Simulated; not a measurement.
# Converging the field response of a BaO (001) film, part 2 of 3

Which settings does the induced dipole of a BaO (001) film need, and which can be cut?

Plane-wave DFT, PBE, built-in PAW (the session's first sound run).

So far, equivalent conductor thickness p/(ε₀AE) (Å): step 2 (single point, setting first choice) 11.5; step 5 (run, box 29.1 Å) 11.5; step 6 (single point, box 29.1 Å (run 3)) 13.6; step 7 (run, box 29.1 Å (run 2)) 11.7; step 8 (single point, box 29.1 Å (run 4)) 11.5.

**9. Single point, box 29.1 Å (run 5)**

File input.yaml:

```yaml
crystal:
  lattice:
    - [3.91737157, 0.0, 0.0]
    - [0.0, 3.91737157, 0.0]
    - [0.0, 0.0, 29.08]
  atoms:
    - { symbol: Ba, position: [0.5, 0.5, 0.3094910591] }
    - { symbol: O, position: [0.0, 0.0, 0.3094910591] }
    - { symbol: Ba, position: [0.0, 0.0, 0.4047455296] }
    - { symbol: O, position: [0.5, 0.5, 0.4047455296] }
    - { symbol: Ba, position: [0.5, 0.5, 0.5] }
    - { symbol: O, position: [0.0, 0.0, 0.5] }
    - { symbol: Ba, position: [0.0, 0.0, 0.5952544704] }
    - { symbol: O, position: [0.5, 0.5, 0.5952544704] }
    - { symbol: Ba, position: [0.5, 0.5, 0.6905089409] }
    - { symbol: O, position: [0.0, 0.0, 0.6905089409] }
kpoints:
  mp_grid: { grid: [16, 16, 1] }
hamiltonian:
  xc: pbe
scf:
  occupations: { method: fixed }
  convergence: { dr2_threshold: 1.0e-10 }
efield:
  axis: 3
  dipole_correction: true
  ramp_position: 0.97
  ramp_width: 0.06
  amplitude: 0.1
output:
  write_potential: true
  write_density: true
  volumetric_format: npy
```

Run with:

```
dft run input.yaml --threads 4 --pin off --max-ram 6144MiB --backend cpu --events-out ev --progress --plain --runs-dir out
```

Numbers of over 12 decimals in the logs are rounded to 6 here.

Log:

```text
[...]
Crystal: 10 atoms, lattice volume = 446.256 Å³
Basis set: ecut = 420 eV, 8809 PW (Γ)
Bands: 50, of which v1, the nominal top of the filled ones, is band 40 counted from 1 (39 counted from 0)
Symmetry: 8 space group operations
k-points: 45 of 256
[...]
k-point 0: bands = [... 36 lower, 2.1152, 2.1800, 2.3572, 2.3572, 4.3550, 4.4725, 4.7687, 5.0253, ... 6 higher]
  k-point 1: bands = [... 36 lower, 2.0705, 2.1696, 2.2891, 2.3124, 4.4496, 4.5144, 4.8584, 5.0705, ... 6 higher]
  k-point 2: bands = [... 36 lower, 1.9462, 2.0967, 2.1496, 2.1878, 4.6342, 4.7228, 5.1178, 5.1969, ... 6 higher]
  k-point 44: bands = [... 36 lower, 2.3000, 2.3000, 2.5395, 2.5395, 4.5431, 4.5431, 5.3780, 5.3780, ... 6 higher]
[key lines of the parts left out:]
SCF converged after 15 iterations
Free energy (F): -32597.039220 eV
Fermi energy:    2.539548 eV
Dipole field:    D = 0.039467 V/Å  (p = 0.097331 e·Å, saw-weighted, corrected)
```

It took 31 s on 4 threads of Intel Xeon Platinum 8488C (Sapphire Rapids), shared host; peak memory 1.5 GiB; 2 min of CPU time.

The dipole corresponds to a conductor 11.477 Å thick, +0.00 % from the first choice, at 3.0 times its CPU time.

**10. Single point, box 21.1 Å**

The cell differs from the one that the last finished run ended in (c 29.080 → 21.080 Å).

input.yaml, the sections that differ from step 9:

```yaml
crystal:
  lattice:
    - [3.91737157, 0.0, 0.0]
    - [0.0, 3.91737157, 0.0]
    - [0.0, 0.0, 21.08]
  atoms:
    - { symbol: Ba, position: [0.5, 0.5, 0.2371916509] }
    - { symbol: O, position: [0.0, 0.0, 0.2371916509] }
    - { symbol: Ba, position: [0.0, 0.0, 0.3685958254] }
    - { symbol: O, position: [0.5, 0.5, 0.3685958254] }
    - { symbol: Ba, position: [0.5, 0.5, 0.5] }
    - { symbol: O, position: [0.0, 0.0, 0.5] }
    - { symbol: Ba, position: [0.0, 0.0, 0.6314041746] }
    - { symbol: O, position: [0.5, 0.5, 0.6314041746] }
    - { symbol: Ba, position: [0.5, 0.5, 0.7628083491] }
    - { symbol: O, position: [0.0, 0.0, 0.7628083491] }
kpoints:
  mp_grid: { grid: [8, 8, 1] }
# hamiltonian, scf, efield, output: as in step 9
```

Log:

```text
[...]
Crystal: 10 atoms, lattice volume = 323.489 Å³
Basis set: ecut = 420 eV, 6407 PW (Γ)
Bands: 50, of which v1, the nominal top of the filled ones, is band 40 counted from 1 (39 counted from 0)
Symmetry: 8 space group operations
k-points: 15 of 64
[...]
k-point 0: bands = [... 36 lower, 4.2968, 4.3629, 4.5395, 4.5395, 6.5370, 6.6439, 6.9507, 7.3333, ... 6 higher]
  k-point 1: bands = [... 36 lower, 4.1278, 4.2791, 4.3322, 4.3701, 6.8088, 6.9048, 7.2997, 7.5022, ... 6 higher]
  k-point 2: bands = [... 36 lower, 3.7899, 3.8752, 3.9899, 4.2220, 7.2492, 7.8769, 7.9226, 8.2093, ... 6 higher]
  k-point 14: bands = [... 36 lower, 4.4816, 4.4816, 4.7218, 4.7218, 6.7251, 6.7251, 7.5592, 7.5592, ... 6 higher]
[key lines of the parts left out:]
SCF converged after 15 iterations
Free energy (F): -32597.038940 eV
Fermi energy:    4.721842 eV
Dipole field:    D = 0.054191 V/Å  (p = 0.096878 e·Å, saw-weighted, corrected)
```

The job ended after 6.8 s (4 threads; peak memory 0.8 GiB).

The dipole corresponds to a conductor 11.423 Å thick, -0.47 % from the first choice, at 0.67 times its CPU time.

**11. Run, box 25.1 Å**

The cell differs from the one that the last finished run ended in (c 21.080 → 25.080 Å).

input.yaml, the sections that differ from step 10:

```yaml
crystal:
  lattice:
    - [3.91737157, 0.0, 0.0]
    - [0.0, 3.91737157, 0.0]
    - [0.0, 0.0, 25.08]
  atoms:
    - { symbol: Ba, position: [0.5, 0.5, 0.2791068581] }
    - { symbol: O, position: [0.0, 0.0, 0.2791068581] }
    - { symbol: Ba, position: [0.0, 0.0, 0.389553429] }
    - { symbol: O, position: [0.5, 0.5, 0.389553429] }
    - { symbol: Ba, position: [0.5, 0.5, 0.5] }
    - { symbol: O, position: [0.0, 0.0, 0.5] }
    - { symbol: Ba, position: [0.0, 0.0, 0.610446571] }
    - { symbol: O, position: [0.5, 0.5, 0.610446571] }
    - { symbol: Ba, position: [0.5, 0.5, 0.7208931419] }
    - { symbol: O, position: [0.0, 0.0, 0.7208931419] }
# kpoints, hamiltonian, scf, efield, output: as in step 10
```

Log:

```text
[...]
Crystal: 10 atoms, lattice volume = 384.873 Å³
Basis set: ecut = 420 eV, 7579 PW (Γ)
Bands: 50, of which v1, the nominal top of the filled ones, is band 40 counted from 1 (39 counted from 0)
Symmetry: 8 space group operations
k-points: 15 of 64
[...]
k-point 0: bands = [... 36 lower, 3.0321, 3.0972, 3.2742, 3.2742, 5.2719, 5.4034, 5.6856, 5.9477, ... 6 higher]
  k-point 1: bands = [... 36 lower, 2.8631, 3.0136, 3.0667, 3.1047, 5.5661, 5.6397, 6.0347, 6.1173, ... 6 higher]
  k-point 2: bands = [... 36 lower, 2.5246, 2.6106, 2.7244, 2.9566, 6.0035, 6.5519, 6.6121, 6.9418, ... 6 higher]
  k-point 14: bands = [... 36 lower, 3.2170, 3.2170, 3.4565, 3.4565, 5.4600, 5.4600, 6.2948, 6.2948, ... 6 higher]
[key lines of the parts left out:]
SCF converged after 15 iterations
Free energy (F): -32597.038939 eV
Fermi energy:    3.456481 eV
Dipole field:    D = 0.045751 V/Å  (p = 0.097309 e·Å, saw-weighted, corrected)
```

Run time: 8.6 s. Hardware: 4 threads; peak memory 0.9 GiB; 33 s of CPU time.

The dipole corresponds to a conductor 11.474 Å thick, -0.02 % from the first choice, at 0.84 times its CPU time.

**12. Single point, box 37.1 Å**

The cell differs from the one that the last finished run ended in (c 25.080 → 37.080 Å).

input.yaml, the sections that differ from step 11:

```yaml
crystal:
  lattice:
    - [3.91737157, 0.0, 0.0]
    - [0.0, 3.91737157, 0.0]
    - [0.0, 0.0, 37.08]
  atoms:
    - { symbol: Ba, position: [0.5, 0.5, 0.3505933118] }
    - { symbol: O, position: [0.0, 0.0, 0.3505933118] }
    - { symbol: Ba, position: [0.0, 0.0, 0.4252966559] }
    - { symbol: O, position: [0.5, 0.5, 0.4252966559] }
    - { symbol: Ba, position: [0.5, 0.5, 0.5] }
    - { symbol: O, position: [0.0, 0.0, 0.5] }
    - { symbol: Ba, position: [0.0, 0.0, 0.5747033441] }
    - { symbol: O, position: [0.5, 0.5, 0.5747033441] }
    - { symbol: Ba, position: [0.5, 0.5, 0.6494066882] }
    - { symbol: O, position: [0.0, 0.0, 0.6494066882] }
# kpoints, hamiltonian, scf, efield, output: as in step 11
```

Log:

```text
[...]
Crystal: 10 atoms, lattice volume = 569.022 Å³
Basis set: ecut = 420 eV, 11211 PW (Γ)
Bands: 50, of which v1, the nominal top of the filled ones, is band 40 counted from 1 (39 counted from 0)
Symmetry: 8 space group operations
k-points: 15 of 64
[...]
k-point 0: bands = [... 36 lower, 0.8752, 0.9401, 1.1172, 1.1172, 3.1147, 3.2291, 3.5285, 3.7847, ... 6 higher]
  k-point 1: bands = [... 36 lower, 0.7061, 0.8566, 0.9097, 0.9477, 3.3906, 3.4825, 3.8776, 3.9572, ... 6 higher]
  k-point 2: bands = [... 36 lower, 0.3676, 0.4536, 0.5675, 0.7995, 3.8285, 4.3954, 4.4551, 4.6298, ... 6 higher]
  k-point 14: bands = [... 36 lower, 1.0599, 1.0599, 1.2995, 1.2995, 3.3028, 3.3028, 4.1378, 4.1378, ... 6 higher]
[key lines of the parts left out:]
SCF converged after 15 iterations
Free energy (F): -32597.039149 eV
Fermi energy:    1.299473 eV
Dipole field:    D = 0.030949 V/Å  (p = 0.097324 e·Å, saw-weighted, corrected)
```

Elapsed: 13 s, on 4 threads; peak memory 1.2 GiB.

The dipole corresponds to a conductor 11.476 Å thick, -0.01 % from the first choice, at 1.3 times its CPU time.

**13. Single point, box 29.1 Å (run 6)**

input.yaml, the sections that differ from step 12:

```yaml
crystal:
  lattice:
    - [3.91737157, 0.0, 0.0]
    - [0.0, 3.91737157, 0.0]
    - [0.0, 0.0, 29.08]
  atoms:
    - { symbol: Ba, position: [0.5, 0.5, 0.3094910591] }
    - { symbol: O, position: [0.0, 0.0, 0.3094910591] }
    - { symbol: Ba, position: [0.0, 0.0, 0.4047455296] }
    - { symbol: O, position: [0.5, 0.5, 0.4047455296] }
    - { symbol: Ba, position: [0.5, 0.5, 0.5] }
    - { symbol: O, position: [0.0, 0.0, 0.5] }
    - { symbol: Ba, position: [0.0, 0.0, 0.5952544704] }
    - { symbol: O, position: [0.5, 0.5, 0.5952544704] }
    - { symbol: Ba, position: [0.5, 0.5, 0.6905089409] }
    - { symbol: O, position: [0.0, 0.0, 0.6905089409] }
efield:
  axis: 3
  dipole_correction: true
  ramp_position: 0.97
  ramp_width: 0.06
  amplitude: 0.005
# kpoints, hamiltonian, scf, output: as in step 12
```

Log:

```text
[...]
Crystal: 10 atoms, lattice volume = 446.256 Å³
Basis set: ecut = 420 eV, 8809 PW (Γ)
Bands: 50, of which v1, the nominal top of the filled ones, is band 40 counted from 1 (39 counted from 0)
Symmetry: 8 space group operations
k-points: 15 of 64
[...]
k-point 0: bands = [... 36 lower, 2.2307, 2.2307, 2.2434, 2.2434, 4.3654, 4.7167, 4.7689, 4.8054, ... 6 higher]
  k-point 1: bands = [... 36 lower, 1.9913, 2.0613, 2.0742, 2.1142, 4.7335, 4.8891, 4.9647, 5.1181, ... 6 higher]
  k-point 2: bands = [... 36 lower, 1.6809, 1.6942, 1.7165, 2.0078, 5.3345, 5.3928, 5.7074, 6.0259, ... 6 higher]
  k-point 14: bands = [... 36 lower, 2.4124, 2.4124, 2.4285, 2.4285, 4.5503, 4.5503, 5.3786, 5.3786, ... 6 higher]
[key lines of the parts left out:]
SCF converged after 15 iterations
Free energy (F): -32597.034411 eV
Fermi energy:    2.428462 eV
Dipole field:    D = 0.001973 V/Å  (p = 0.004865 e·Å, saw-weighted, corrected)
```

It took 9.6 s on 4 threads; peak memory 0.99 GiB.

The dipole corresponds to a conductor 11.473 Å thick, -0.03 % from the first choice, at 0.95 times its CPU time.

**14. Single point, box 29.1 Å (run 7)**

Edit input.yaml of step 13 so:

```diff
@@ -28,3 +28,3 @@
   ramp_width: 0.06
-  amplitude: 0.005
+  amplitude: 0.03
 output:
```

Log:

```text
[...]
Crystal: 10 atoms, lattice volume = 446.256 Å³
Basis set: ecut = 420 eV, 8809 PW (Γ)
Bands: 50, of which v1, the nominal top of the filled ones, is band 40 counted from 1 (39 counted from 0)
Symmetry: 8 space group operations
k-points: 15 of 64
[...]
k-point 0: bands = [... 36 lower, 2.2006, 2.2006, 2.2734, 2.2734, 4.3645, 4.6680, 4.7689, 4.8520, ... 6 higher]
  k-point 1: bands = [... 36 lower, 2.0189, 2.0313, 2.1040, 2.1176, 4.7326, 4.8353, 5.0165, 5.1181, ... 6 higher]
  k-point 2: bands = [... 36 lower, 1.6512, 1.7141, 1.7239, 2.0108, 5.2751, 5.4504, 5.7063, 6.0258, ... 6 higher]
  k-point 14: bands = [... 36 lower, 2.3840, 2.3840, 2.4567, 2.4567, 4.5497, 4.5497, 5.3785, 5.3785, ... 6 higher]
[key lines of the parts left out:]
SCF converged after 15 iterations
Free energy (F): -32597.034836 eV
Fermi energy:    2.456708 eV
Dipole field:    D = 0.011837 V/Å  (p = 0.029192 e·Å, saw-weighted, corrected)
```

Wall time 9.6 s (4 threads); peak memory 1 GiB; 37 s of CPU time.

The dipole corresponds to a conductor 11.474 Å thick, -0.02 % from the first choice, at 0.95 times its CPU time.

**15. Run, box 29.1 Å (run 3)**

Edit input.yaml of step 14 so:

```diff
@@ -28,3 +28,3 @@
   ramp_width: 0.06
-  amplitude: 0.03
+  amplitude: 0.3
 output:
```

Log:

```text
[...]
Crystal: 10 atoms, lattice volume = 446.256 Å³
Basis set: ecut = 420 eV, 8809 PW (Γ)
Bands: 50, of which v1, the nominal top of the filled ones, is band 40 counted from 1 (39 counted from 0)
Symmetry: 8 space group operations
k-points: 15 of 64
[...]
k-point 0: bands = [... 36 lower, 1.9740, 2.3405, 2.5902, 2.5902, 3.7961, 4.2779, 4.7303, 4.7617, ... 6 higher]
  k-point 1: bands = [... 36 lower, 1.8059, 2.2939, 2.3450, 2.4205, 3.9503, 4.6434, 4.8935, 5.1097, ... 6 higher]
  k-point 2: bands = [... 36 lower, 1.5933, 1.8348, 2.0402, 2.2032, 4.3918, 5.3410, 5.6075, 6.0039, ... 6 higher]
  k-point 14: bands = [... 36 lower, 2.1879, 2.3527, 2.7704, 2.7704, 4.4863, 4.4863, 5.3716, 5.3716, ... 6 higher]
[key lines of the parts left out:]
SCF converged after 15 iterations
Free energy (F): -32597.078241 eV
Fermi energy:    2.770366 eV
Dipole field:    D = 0.118674 V/Å  (p = 0.292671 e·Å, saw-weighted, corrected)
```

Run time: 10 s. Hardware: 4 threads; peak memory 0.99 GiB; 39 s of CPU time.

The dipole corresponds to a conductor 11.503 Å thick, +0.23 % from the first choice, at 0.99 times its CPU time.

**16. Run, box 29.1 Å (run 4)**

Edit input.yaml of step 15 so:

```diff
@@ -22,3 +22,3 @@
   occupations: { method: fixed }
-  convergence: { dr2_threshold: 1.0e-10 }
+  convergence: { dr2_threshold: 0.0001 }
 efield:
@@ -28,3 +28,3 @@
   ramp_width: 0.06
-  amplitude: 0.3
+  amplitude: 0.1
 output:
```

Log:

```text
[...]
Crystal: 10 atoms, lattice volume = 446.256 Å³
Basis set: ecut = 420 eV, 8809 PW (Γ)
Bands: 50, of which v1, the nominal top of the filled ones, is band 40 counted from 1 (39 counted from 0)
Symmetry: 8 space group operations
k-points: 15 of 64
[...]
k-point 0: bands = [... 36 lower, 2.1149, 2.1761, 2.3526, 2.3526, 4.3521, 4.4743, 4.7661, 5.0246, ... 6 higher]
  k-point 1: bands = [... 36 lower, 1.9459, 2.0924, 2.1456, 2.1832, 4.6362, 4.7199, 5.1152, 5.1964, ... 6 higher]
  k-point 2: bands = [... 36 lower, 1.6037, 1.6915, 1.8031, 2.0357, 5.0737, 5.6337, 5.6925, 6.0213, ... 6 higher]
  k-point 14: bands = [... 36 lower, 2.2996, 2.2996, 2.5350, 2.5350, 4.5402, 4.5402, 5.3755, 5.3755, ... 6 higher]
[key lines of the parts left out:]
SCF converged after 9 iterations
Free energy (F): -32597.039246 eV
Fermi energy:    2.534963 eV
Dipole field:    D = 0.039152 V/Å  (p = 0.096555 e·Å, saw-weighted, corrected)
```

Elapsed: 9 s, on 4 threads; peak memory 0.99 GiB.

The dipole corresponds to a conductor 11.385 Å thick, -0.80 % from the first choice, at 0.89 times its CPU time.

**17. Single point, box 29.1 Å (run 8)**

Edit input.yaml of step 16 so:

```diff
@@ -22,3 +22,3 @@
   occupations: { method: fixed }
-  convergence: { dr2_threshold: 0.0001 }
+  convergence: { dr2_threshold: 1.0e-06 }
 efield:
```

Log:

```text
[...]
Crystal: 10 atoms, lattice volume = 446.256 Å³
Basis set: ecut = 420 eV, 8809 PW (Γ)
Bands: 50, of which v1, the nominal top of the filled ones, is band 40 counted from 1 (39 counted from 0)
Symmetry: 8 space group operations
k-points: 15 of 64
[...]
k-point 0: bands = [... 36 lower, 2.1153, 2.1799, 2.3571, 2.3571, 4.3550, 4.4725, 4.7687, 5.0251, ... 6 higher]
  k-point 1: bands = [... 36 lower, 1.9463, 2.0966, 2.1496, 2.1876, 4.6342, 4.7228, 5.1177, 5.1968, ... 6 higher]
  k-point 2: bands = [... 36 lower, 1.6076, 1.6936, 1.8074, 2.0395, 5.0717, 5.6340, 5.6953, 6.0239, ... 6 higher]
  k-point 14: bands = [... 36 lower, 2.3001, 2.3001, 2.5394, 2.5394, 4.5430, 4.5430, 5.3779, 5.3779, ... 6 higher]
[key lines of the parts left out:]
SCF converged after 11 iterations
Free energy (F): -32597.039264 eV
Fermi energy:    2.539384 eV
Dipole field:    D = 0.039442 V/Å  (p = 0.097269 e·Å, saw-weighted, corrected)
```

Elapsed: 9.2 s, on 4 threads; peak memory 1 GiB; 36 s of CPU time.

The dipole corresponds to a conductor 11.470 Å thick, -0.06 % from the first choice, at 0.90 times its CPU time.

**18. Run, box 29.1 Å (run 5)**

Edit input.yaml of step 17 so:

```diff
@@ -22,3 +22,3 @@
   occupations: { method: fixed }
-  convergence: { dr2_threshold: 1.0e-06 }
+  convergence: { dr2_threshold: 1.0e-08 }
 efield:
```

Log:

```text
[...]
Crystal: 10 atoms, lattice volume = 446.256 Å³
Basis set: ecut = 420 eV, 8809 PW (Γ)
Bands: 50, of which v1, the nominal top of the filled ones, is band 40 counted from 1 (39 counted from 0)
Symmetry: 8 space group operations
k-points: 15 of 64
[...]
k-point 0: bands = [... 36 lower, 2.1152, 2.1800, 2.3573, 2.3573, 4.3550, 4.4724, 4.7687, 5.0252, ... 6 higher]
  k-point 1: bands = [... 36 lower, 1.9462, 2.0967, 2.1497, 2.1878, 4.6342, 4.7228, 5.1178, 5.1969, ... 6 higher]
  k-point 2: bands = [... 36 lower, 1.6077, 1.6936, 1.8075, 2.0396, 5.0717, 5.6341, 5.6954, 6.0240, ... 6 higher]
  k-point 14: bands = [... 36 lower, 2.3000, 2.3000, 2.5396, 2.5396, 4.5431, 4.5431, 5.3780, 5.3780, ... 6 higher]
[key lines of the parts left out:]
SCF converged after 13 iterations
Free energy (F): -32597.039264 eV
Fermi energy:    2.539557 eV
Dipole field:    D = 0.039466 V/Å  (p = 0.097329 e·Å, saw-weighted, corrected)
```

It took 9.4 s on 4 threads; peak memory 0.99 GiB.

The dipole corresponds to a conductor 11.477 Å thick, -0.00 % from the first choice, at 0.93 times its CPU time.

(Continued in part 3 of 3.)

[Logs are printed without paths, hosts, clocks, repeated set-up lines and the standing remarks that a program may print on its own settings, such as how far it seeks lower states.]

[Hosts, paths, dates, database ids (printed as entryN), source tags and the programs' standing remarks are cut or masked in the printed files.]

[Maps of the electrostatic potential energy from the program leave out the sawtooth potential of an applied field or a dipole correction, so their vacuum need not be flat; planar profiles and work functions include it.]
